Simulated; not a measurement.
# ZnGaAsSe (zincblende [110] superlattice) (Pmm2): the gap up the ladder of methods

Aim: the gap of ZnGaAsSe (zincblende [110] superlattice) (Pmm2) at several levels of theory on one structure, with the time that each takes.

Program: an electronic-structure code. Level of theory: density functionals, hybrids and G0W0, plane waves, PAW. Results are calculated unless marked as measured.

The structure was built from a prototype and need not be the compound's stable phase.

**1. Starting point**

Symmetry: Pmm2, No. 25, orthorhombic system. The conventional cell has a = 3.951 Å, b = 4.004 Å, c = 5.549 Å, α = 90.00°, β = 90.00°, γ = 90.00°. Zn has 2 As at 2.37 Å and 2 Se at 2.46 Å nearest. Nearest to Se lie 2 Zn at 2.46 Å and 2 Ga at 2.49 Å. Nearest to Ga lie 2 As at 2.39 Å and 2 Se at 2.49 Å. As has 2 Zn at 2.37 Å and 2 Ga at 2.39 Å nearest. It derives from ZnSe. Farther neighbours and most contacts between anions are not listed.

Structure file:

```cif
data_structure
_symmetry_space_group_name_H-M 'Pmm2'
_symmetry_Int_Tables_number 25
_cell_length_a 3.9505
_cell_length_b 4.0038
_cell_length_c 5.5491
_cell_angle_alpha 90.000
_cell_angle_beta 90.000
_cell_angle_gamma 90.000
_cell_volume 87.77
loop_
_atom_site_label
_atom_site_type_symbol
_atom_site_symmetry_multiplicity
_atom_site_Wyckoff_symbol
_atom_site_fract_x
_atom_site_fract_y
_atom_site_fract_z
_atom_site_occupancy
Zn1 Zn 1 b 0.00000 0.50000 0.01660 1
Se1 Se 1 d 0.50000 0.50000 0.75248 1
Ga1 Ga 1 c 0.50000 0.00000 0.48601 1
As1 As 1 a 0.00000 0.00000 0.24491 1
```

The structure was relaxed with LDA. The runs that relaxed it are not among those shown.

The logs state that the PAW files were generated under PBE.

**2. LDA on the 6×4×6 mesh**

Levels along a band path and on the mesh show where this functional puts the band edges.

This step: DFT, LDA, plane waves, PAW; PAW set soft_1.

The input, input.yaml:

```yaml
crystal:
  lattice:
    - [3.9505104482, 0.0, 0.0]
    - [0.0, 5.5491390833, 0.0001737521]
    - [0.0, 0.0001228615, 4.0037667313]
  atoms:
    - { symbol: Zn, position: [0.0, -0.0165961102, 0.2499566618] }
    - { symbol: Se, position: [0.5, 0.2475216495, 0.2500336111] }
    - { symbol: Ga, position: [0.5, 0.5139893716, 0.7500325306] }
    - { symbol: As, position: [0.0, 0.7550850892, 0.7499771965] }
kpoints:
  mp_grid: { grid: [6, 4, 6] }
  band_path:
    path:
      - [0.0, 0.0, 0.0]
      - [0.5, 0.0, 0.0]
      - [0.5, -0.5, 0.0]
      - [0.0, -0.5, 0.0]
      - [0.0, 0.0, 0.0]
      - [0.0, -0.5, 0.5]
      - [0.5, -0.5, 0.5]
      - [0.5, 0.0, 0.0]
      - [0.5, 0.0, 0.5]
      - [0.0, 0.0, 0.5]
      - [0.0, 0.0, 0.0]
    npoints: 10
hamiltonian:
  xc: lda
  pseudopotentials: { kind: paw, paw: { folder: soft_1 }, xc_functional: pbe }
scf:
  occupations: { method: fermi_dirac, width: 0.02 }
  n_extra_bands: 5
output:
  eigenvalues: true
  write_density: true
  write_potential: true
  elf: true
  volumetric_format: npy
```

Command:

```sh
dft run input.yaml --threads 4 --pin off --max-ram 17510MiB --backend cpu --events-out ev --progress --plain --runs-dir out
```

Numbers of over 12 decimals in the logs are rounded to 6 here.

The program printed:

```text
scf.n_extra_bands = 5 over 28 filled bands (N_el = 56.0): the run solves 33 bands
Engine: dft, aarch64-unknown-linux-gnu
Pseudopotentials: kind: paw
Pseudopotential: Zn, paw, valence charge 12, recommended cutoff 420 eV (normal), soft_1/Zn.paw
Pseudopotential: Se, paw, valence charge 16, recommended cutoff 420 eV (normal), soft_1/Se.paw
Pseudopotential: Ga, paw, valence charge 13, recommended cutoff 420 eV (normal), soft_1/Ga.paw
Pseudopotential: As, paw, valence charge 15, recommended cutoff 420 eV (normal), soft_1/As.paw
Functional definition: SPW92
  exchange = slater_x
  correlation = pw_c
Crystal: 4 atoms, lattice volume = 87.770 Å³
Basis set: ecut = 420 eV, 1719 PW (Γ)
Bands: 33, of which v1, the nominal top of the filled ones, is band 28 counted from 1 (27 counted from 0)
Symmetry: 2 space group operations
Space group: Pm (ITA 6), of the structure as read, at distance tolerance 4.4e-5 Å
k-points: 56 of 144 (time reversal used)
Non-local potential: Zn, projectors of the file, l = 0: 2, l = 1: 2, l = 2: 3, l = 3: 1
Non-local potential: Se, projectors of the file, l = 0: 2, l = 1: 2, l = 2: 3, l = 3: 1
Non-local potential: Ga, projectors of the file, l = 0: 2, l = 1: 2, l = 2: 3, l = 3: 1
Non-local potential: As, projectors of the file, l = 0: 2, l = 1: 2, l = 2: 3, l = 3: 1
PAW form: soft (Blöchl's): semilocal exchange-correlation on the pseudo side does not see the compensation charge
PAW frozen core: Zn, regenerated for the run's functional, and the local potential with it (the file was generated under x = pbe(κ = 0.804, μ = 0.219515), c = pbe(β = 0.066725))
PAW frozen core: Se, regenerated for the run's functional, and the local potential with it (the file was generated under x = pbe(κ = 0.804, μ = 0.219515), c = pbe(β = 0.066725))
PAW frozen core: Ga, regenerated for the run's functional, and the local potential with it (the file was generated under x = pbe(κ = 0.804, μ = 0.219515), c = pbe(β = 0.066725))
PAW frozen core: As, regenerated for the run's functional, and the local potential with it (the file was generated under x = pbe(κ = 0.804, μ = 0.219515), c = pbe(β = 0.066725))
PAW one-centre angular grid: Zn, 590 points (default); XC on 64 Gauss nodes
PAW one-centre angular grid: Se, 590 points (default); XC on 64 Gauss nodes
PAW one-centre angular grid: Ga, 590 points (default); XC on 64 Gauss nodes
PAW one-centre angular grid: As, 590 points (default); XC on 64 Gauss nodes
Initial density: superposition of atomic densities (chi_scale 0.1, normalization cell, long waves kept (reshape's long-wave potential 0.06 eV rms))
Initial wavefunctions: pseudopotential atomic-orbital guess
Functional: x = slater, c = lda
SCF iter   1: F=—  HF=-17113.191159 eV  |F-HF|=—  |Δ(HF+E_count)|=         —  Δρ=5.50e-2  dr2=4.07e0  ethr=3.10e-3  ⟨swp⟩=6.1  Hψ=7827  notcnv=0
preconditioner: auto → Resta (q_TF=auto, 2.531 Å⁻¹)  ε∞=4.3  [insulator: Δε(μ)=0.476 eV  Ē_g=13.183 eV  σ=0.020 eV  W_gap=1.00  n_scr=28 (ndim 8)  ℏωp=23.8 eV  f_vac=0.013  D(μ)=0.00/eV (n_scr^D=0)  ε∞_Penn≈4.3]
SCF iter   2: F=—  HF=-17112.154090 eV  |F-HF|=—  |Δ(HF+E_count)|=    1.04e0  Δρ=2.31e-2  dr2=6.67e-1  ethr=3.10e-3  ⟨swp⟩=3.0  Hψ=3364  notcnv=0  defer=54
SCF iter   3: F=—  HF=-17111.928968 eV  |F-HF|=—  |Δ(HF+E_count)|=   2.25e-1  Δρ=1.28e-2  dr2=1.18e-1  ethr=1.19e-3  ⟨swp⟩=3.0  Hψ=4285  notcnv=0  defer=54
SCF iter   4: F=—  HF=-17111.882911 eV  |F-HF|=—  |Δ(HF+E_count)|=   4.61e-2  Δρ=5.38e-3  dr2=1.83e-2  ethr=2.10e-4  ⟨swp⟩=3.0  Hψ=3235  notcnv=0  defer=54
SCF iter   5: F=—  HF=-17111.880975 eV  |F-HF|=—  |Δ(HF+E_count)|=   1.94e-3  Δρ=1.67e-3  dr2=2.72e-3  ethr=3.27e-5  ⟨swp⟩=3.1  Hψ=3847  notcnv=0  defer=54
SCF iter   6: F=—  HF=-17111.880121 eV  |F-HF|=—  |Δ(HF+E_count)|=   8.54e-4  Δρ=5.41e-4  dr2=2.82e-4  ethr=4.86e-6  ⟨swp⟩=2.0  Hψ=3579  notcnv=0  defer=54
SCF iter   7: F=—  HF=-17111.880160 eV  |F-HF|=—  |Δ(HF+E_count)|=   3.91e-5  Δρ=3.61e-4  dr2=8.17e-5  ethr=5.03e-7  ⟨swp⟩=2.0  Hψ=2825  notcnv=0  defer=54
SCF iter   8: F=—  HF=-17111.880143 eV  |F-HF|=—  |Δ(HF+E_count)|=   1.68e-5  Δρ=1.16e-4  dr2=1.02e-5  ethr=1.46e-7  ⟨swp⟩=2.0  Hψ=2800  notcnv=0  defer=54
SCF iter   9: F=—  HF=-17111.880146 eV  |F-HF|=—  |Δ(HF+E_count)|=   2.41e-6  Δρ=2.19e-5  dr2=5.88e-7  ethr=1.82e-8  ⟨swp⟩=2.0  Hψ=3017  notcnv=0  defer=54
SCF iter  10: F=—  HF=-17111.880146 eV  |F-HF|=—  |Δ(HF+E_count)|=   5.15e-8  Δρ=1.19e-5  dr2=7.71e-8  ethr=1.79e-10  ⟨swp⟩=10.4  Hψ=7627  notcnv=0
SCF iter  11: F=-17111.880146 eV  HF=-17111.880146 eV  |F-HF|=1.05e-9  |Δ(HF+E_count)|=   1.50e-8  Δρ=6.47e-6  dr2=2.39e-8  ethr=1.38e-10  ⟨swp⟩=3.1  Hψ=5135  notcnv=0
SCF 1 converged in 11 iterations: F = -17111.880146 eV  dr2 = 2.39e-8
[...]
NSCF: frozen V_eff on 101 k-points
SCF converged after 11 iterations
Free energy (F): -17111.880146 eV
Harris-Foulkes:  -17111.880146 eV  (|F-HF|=1.05e-9)
Internal energy: -17111.880141 eV  (E = F + TS)
E sigma→0 (E₀):  -17111.880143 eV
Entropy (-TS):   -0.000004 eV (-0.001 meV/atom)
Fermi energy:    7.773042 eV
--- Per-component energies (eV) ---
  E_band       = -713.053445
  E_kinetic    = 471.882162
  E_local      = -8418.868576  (includes V_loc(G=0)·N_el)
  E_nonlocal   = -10.574857
  E_hartree    = 4330.984032
  E_xc         = -296.936342
  E_vxc        = -274.068305  (∫ρ·V_xc dr)
  E_paw        = -7717.878763  (= ΣΔE_a)
  E_vpaw       = -1143.391046  (= ΣTr[D̂ρ^β])
  E_aug_tail   = -0.000843  (compensation charges beyond the density's cutoff)
  E_ewald      = -5478.065167
  E_core_change = 7.578214  (= ΣΔE_core)
  E_smearing   = -0.000004  (= −TS)
  E_closure    = 0.000000  (closes the sum)
  Σ components = -17111.880146   (vs F -17111.880146, Δ=0.00e0)
--- Band table (eV; the first three rows and the last of 56) ---
  k-point 0: bands = [... 24 lower, 4.7496, 7.2639, 7.3342, 7.6307, 7.9964, 9.3132, 9.9690, 11.7729, ... 1 higher]
  k-point 1: bands = [... 24 lower, 4.9328, 5.8812, 6.7453, 7.2301, 9.2936, 9.7038, 11.0862, 11.8331, ... 1 higher]
  k-point 2: bands = [... 24 lower, 4.1060, 5.4189, 5.4612, 6.8824, 10.0043, 10.7030, 12.4051, 12.6139, ... 1 higher]
  k-point 55: bands = [... 24 lower, 3.6323, 3.7656, 4.3502, 4.7396, 11.5857, 11.6805, 12.8610, 13.1235, ... 1 higher]
```

Wall time 10 s (4 threads of Arm Neoverse V1, shared host); peak memory 0.54 GiB; 39 s of CPU time.

The column dr2 measures how far the density is from self-consistency, as an energy; F and HF (Harris–Foulkes) agree once it is small.

Numbers from this step:

```
filled bands         : 28
gap                  : 0.2826 eV
valence top at       : Γ
conduction bottom at : D
least direct gap     : 0.3657 eV
```

Over mesh and path the gap is 0.283 eV, from k = Γ to k = (0.500, -0.500, 0.000). The least direct gap found is 0.366 eV, at k = Γ.

**3. LDA+SOC on the 6×4×6 mesh**

This run has two-component orbitals with spin-orbit coupling.

This step: DFT, LDA with spin-orbit coupling, plane waves, PAW; PAW set soft_1.

input.yaml, the sections that differ from step 2:

```yaml
kpoints:
  mp_grid: { grid: [6, 4, 6] }
  band_path:
    path:
      - [0.0, 0.0, 0.0]
      - [0.5, 0.0, 0.0]
      - [0.5, -0.5, 0.0]
      - [0.0, -0.5, 0.0]
      - [0.0, -0.5, 0.5]
      - [0.5, -0.5, 0.5]
      - [0.5, 0.0, 0.5]
      - [0.0, 0.0, 0.5]
    npoints: 1
hamiltonian:
  xc: lda
  pseudopotentials: { kind: paw_fr, paw: { folder: soft_1 }, xc_functional: pbe }
scf:
  occupations: { method: fermi_dirac, width: 0.02 }
  n_extra_bands: 10
magnetization:
  noncollinear: true
  spin_orbit: true
# crystal, output: as in step 2
```

The program printed:

```text
[...]
non-collinear run that drives no moment, with spin-orbit: no starting moment large enough to seed its density (crystal.atoms[].spin), no starting occupations that ask for one, no magnetisation constraint and no magnetic field, so the semilocal B_xc is pinned to zero
Crystal: 4 atoms, lattice volume = 87.770 Å³
Basis set: ecut = 420 eV, 1719 PW (Γ)
Bands: 66, of which v1, the nominal top of the filled ones, is band 56 counted from 1 (55 counted from 0)
Symmetry: 2 space group operations + 2 with time reversal
[...]
k-points: 56 of 144 (time reversal used)
Projection manifold: j_resolved (fully-relativistic pseudo-atomic orbitals)
[...]
SCF iter   1: F=—  HF=-17113.598854 eV  |F-HF|=—  |Δ(HF+E_count)|=         —  Δρ=5.51e-2  dr2=4.08e0  dr2_m=0.00e0 (ungated)  ethr=3.10e-3  |M|=0.00e0 ∫|m|=0.00e0 μB  |m|>n=0.0e0 m-floor=0.0e0 τ_xc=0.0e0  β_m=0.30  ⟨swp⟩=7.5  Hψ=17975  notcnv=0
[...]
Absolute magnetization: 0.0000 μB (∫|m|)
  site 0: m = (+0.0000, +0.0000, +0.0000) μB, |m| = 0.0000 μB  (R = 0.98 Å)
  site 1: m = (+0.0000, +0.0000, +0.0000) μB, |m| = 0.0000 μB  (R = 1.01 Å)
  site 2: m = (+0.0000, +0.0000, +0.0000) μB, |m| = 0.0000 μB  (R = 0.98 Å)
  site 3: m = (+0.0000, +0.0000, +0.0000) μB, |m| = 0.0000 μB  (R = 0.98 Å)
Free energy (F): -17112.284559 eV
[...]
Internal energy: -17112.284549 eV  (E = F + TS)
E sigma→0 (E₀):  -17112.284554 eV
Entropy (-TS):   -0.000010 eV (-0.002 meV/atom)
Fermi energy:    7.794596 eV
[...]
--- Band table (eV; the first three rows and the last of 56) ---
  k-point 0: bands = [... 52 lower, 7.4110, 7.4110, 7.6745, 7.6745, 8.0034, 8.0034, 9.3131, 9.3131, ... 6 higher]
  k-point 1: bands = [... 52 lower, 6.6814, 6.7671, 7.2488, 7.2546, 9.2834, 9.3101, 9.6981, 9.7094, ... 6 higher]
  k-point 2: bands = [... 52 lower, 5.4659, 5.4950, 6.8828, 6.8858, 10.0008, 10.0053, 10.6711, 10.7339, ... 6 higher]
  k-point 55: bands = [... 52 lower, 4.3528, 4.3528, 4.7410, 4.7410, 11.5534, 11.5534, 11.7014, 11.7014, ... 6 higher]
[key lines of the parts left out:]
SCF converged after 10 iterations
Magnetization: |M| = 0.0000 μB,  M = (+0.0000, +0.0000, +0.0000) μB
```

Elapsed: 38 s, on 4 threads; peak memory 1.2 GiB.

Numbers from this step:

```yaml
gap: 0.2399 eV
valence_top_at: Γ
conduction_bottom_at: D
least_direct_gap: 0.3289 eV
```

Over mesh and listed points the gap is 0.240 eV, from k = Γ to k = (0.500, -0.500, 0.000). The least direct gap found is 0.329 eV, at k = Γ. LDA+SOC against LDA: 0.240 − 0.283 = −0.043 eV, with the same mesh, set of files (read in its fully relativistic form for the spin-orbit run) and cutoff, and both edges at the same k points. The spin-orbit run sees mesh and listed points alone, so its gap is an upper bound: the coupling can move an edge off these points, the more so as this crystal has no centre of inversion, and the change over the zone, its sign included where it is small, is not known.

**4. HSE06 on the 4×4×4 mesh**

HSE06 mixes in a quarter of exact exchange at short range.

This step: DFT, HSE06, plane waves, PAW; PAW set soft_1.

input.yaml, the sections that differ from step 3:

```yaml
kpoints:
  mp_grid: { grid: [4, 4, 4] }
  band_path:
    path:
      - [0.0, 0.0, 0.0]
      - [0.5, 0.0, 0.0]
      - [0.5, -0.5, 0.0]
      - [0.0, -0.5, 0.0]
      - [0.0, -0.5, 0.5]
      - [0.5, -0.5, 0.5]
      - [0.5, 0.0, 0.5]
      - [0.0, 0.0, 0.5]
    npoints: 1
hamiltonian:
  xc: hse06
  pseudopotentials: { kind: paw, paw: { folder: soft_1 } }
scf:
  occupations: { method: fixed }
  n_extra_bands: 5
# crystal, output: as in step 3
# magnetization: removed
```

The program printed:

```text
[...]
davidson cushion auto → on  (no smearing: the cushion is to keep the highest requested band from converging to the state above it; pin scf.eigensolver.cushion to override)
Crystal: 4 atoms, lattice volume = 87.770 Å³
Basis set: ecut = 420 eV, 1719 PW (Γ)
Bands: 33, of which v1, the nominal top of the filled ones, is band 28 counted from 1 (27 counted from 0)
Symmetry: 2 space group operations
[...]
k-points: 30 of 64 (time reversal used)
[...]
Fermi energy:    7.455106 eV
[...]
--- Band table (eV; the first three rows and the last of 30) ---
  k-point 0: bands = [... 24 lower, 4.3247, 7.1352, 7.1399, 7.4551, 8.8792, 10.0106, 10.7988, 12.5926, ... 1 higher]
  k-point 1: bands = [... 24 lower, 4.7166, 4.7462, 5.9194, 6.8799, 10.5222, 11.0967, 12.8272, 12.9599, ... 1 higher]
  k-point 2: bands = [... 24 lower, 3.5485, 4.1254, 5.4687, 6.2974, 11.2036, 12.1603, 13.5513, 14.2391, ... 1 higher]
  k-point 29: bands = [... 24 lower, 3.1847, 3.2809, 3.9385, 4.4445, 12.3985, 12.5762, 13.6581, 14.1485, ... 1 higher]
[key lines of the parts left out:]
Free energy (F): -17432.348449 eV
```

Run time: 73 s. Hardware: 4 threads; peak memory 2.9 GiB; 4.6 min of CPU time.

Numbers from this step:

```
gap                     : 1.237 eV
valence top at          : Γ
conduction bottom at    : D
least direct gap        : 1.424 eV
exact-exchange fraction : 0.25
```

Over mesh and listed points the gap is 1.237 eV, from k = Γ to k = (0.500, -0.500, 0.000). The least direct gap found is 1.424 eV, at k = Γ. HSE06 against LDA: 1.237 − 0.283 = +0.954 eV. The runs also differ in mesh (6×4×6 and 4×4×4) and occupations, so how much of this comes from the functional alone is not known.

**5. G0W0@LDA, 4×4×4 mesh, 170 empty bands, screening to 90 eV, PAW set soft_1 files**

G0W0 replaces the xc potential by a self-energy built once from the orbitals of the start. Levels are corrected in the window of bands that the input names, at points of the mesh.

This step: G0W0 on LDA, plane waves, PAW; PAW set soft_1.

The input, input.yaml:

```yaml
crystal:
  lattice:
    - [3.9505104482, 0.0, 0.0]
    - [0.0, 5.5491390833, 0.0001737521]
    - [0.0, 0.0001228615, 4.0037667313]
  atoms:
    - { symbol: Zn, position: [0.0, -0.0165961102, 0.2499566618] }
    - { symbol: Se, position: [0.5, 0.2475216495, 0.2500336111] }
    - { symbol: Ga, position: [0.5, 0.5139893716, 0.7500325306] }
    - { symbol: As, position: [0.0, 0.7550850892, 0.7499771965] }
kpoints:
  mp_grid: { grid: [4, 4, 4] }
hamiltonian:
  xc: lda
  pseudopotentials: { kind: paw, paw: { folder: soft_1 }, xc_functional: pbe }
scf:
  occupations: { method: fixed }
gw:
  n_empty_bands: 170
  ecut_chi: 90.0
  qp_bands: [v2, c2]
  qp_kpoints: band_edges
  screening: { model: contour_deformation }
```

The program printed:

```text
[...]
Crystal: 4 atoms, lattice volume = 87.770 Å³
Basis set: ecut = 420 eV, 1719 PW (Γ)
Bands: 34, of which v1, the nominal top of the filled ones, is band 28 counted from 1 (27 counted from 0)
Symmetry: 2 space group operations
[...]
k-points: 30 of 64 (time reversal used)
[...]
23    30     11.0154    -9.6807    -4.3269   -14.5960  0.7345    11.6402    11.6038  root ?
    27    27      6.8647   -18.5212     1.7936   -16.5008  0.7256     6.6312     6.6380  root
    27    28      7.3635   -18.1095     1.8637   -16.0046  0.7244     7.1143     7.1223  root
    27    29      7.9182    -9.7977    -3.6046   -13.8981  0.7431     8.4443     8.4140  root
    27    30     10.0182    -9.3516    -4.1797   -14.1324  0.7438    10.6541    10.6192  root ?
[key lines of the parts left out:]
SCF converged after 11 iterations
Free energy (F): -17111.802351 eV
Fermi energy:    7.644033 eV
```

Wall time 2.9 min (4 threads); peak memory 0.99 GiB; 11 min of CPU time.

This step gave:

```
bands summed                                    : 198
RPA ε∞ on this mesh (eigenvalues)               : 24.83, 32.30, 92.02
plane waves in the screening matrix             : 161
G0W0 gap over the corrected points              : 0.9846 eV
k of the valence top                            : 0, 0, 0
k of the conduction bottom                      : -0.5, -0.5, 0
starting gap on the mesh                        : 0.2742 eV
Z at the valence top                            : 0.7278
Z at the conduction bottom                      : 0.7431
least direct G0W0 gap over the corrected points : 1.133 eV
```

Over 10 of 30 irreducible mesh points the G0W0 gap is 0.985 eV, from k = Γ to k = (-0.500, -0.500, 0.000). The LDA gap of this run on the mesh is 0.274 eV. The two states that bound the G0W0 gap lie that far apart at the start, so the correction of the gap is 0.985 − 0.274 = +0.711 eV. The program marks 8 of the 40 corrected levels as in doubt (Σc rises), neither edge state among them.

(Continued in part 2 of 2.)

[Paths, hosts, dates, memory and timing lines, banners, echoed tables and standing remarks are left out of the program output.]

[Logs are printed without paths, hosts, clocks, repeated set-up lines and the standing remarks that a program may print on its own settings, such as how far it seeks lower states.]

[Runs of the session that timed out or met a known fault of the program may be left out.]

[Cells called generated may have been cut or substituted from an entry of the Crystallography Open Database or the Materials Project.]

[Hosts, paths, dates, database ids (printed as entryN), source tags and the programs' standing remarks are cut or masked in the printed files.]

[Where an RPA ε∞ is given, it is that of the G0W0 mesh and is not shown converged in it. Names of k-points follow the symmetry that the program found, which can be lower than the space group named. Band edges on a path are those of the sampled points; other points can move an edge, and change direct to indirect where valleys lie close.]

[Hybrid gaps are those of their k-mesh and are not shown converged in it.]
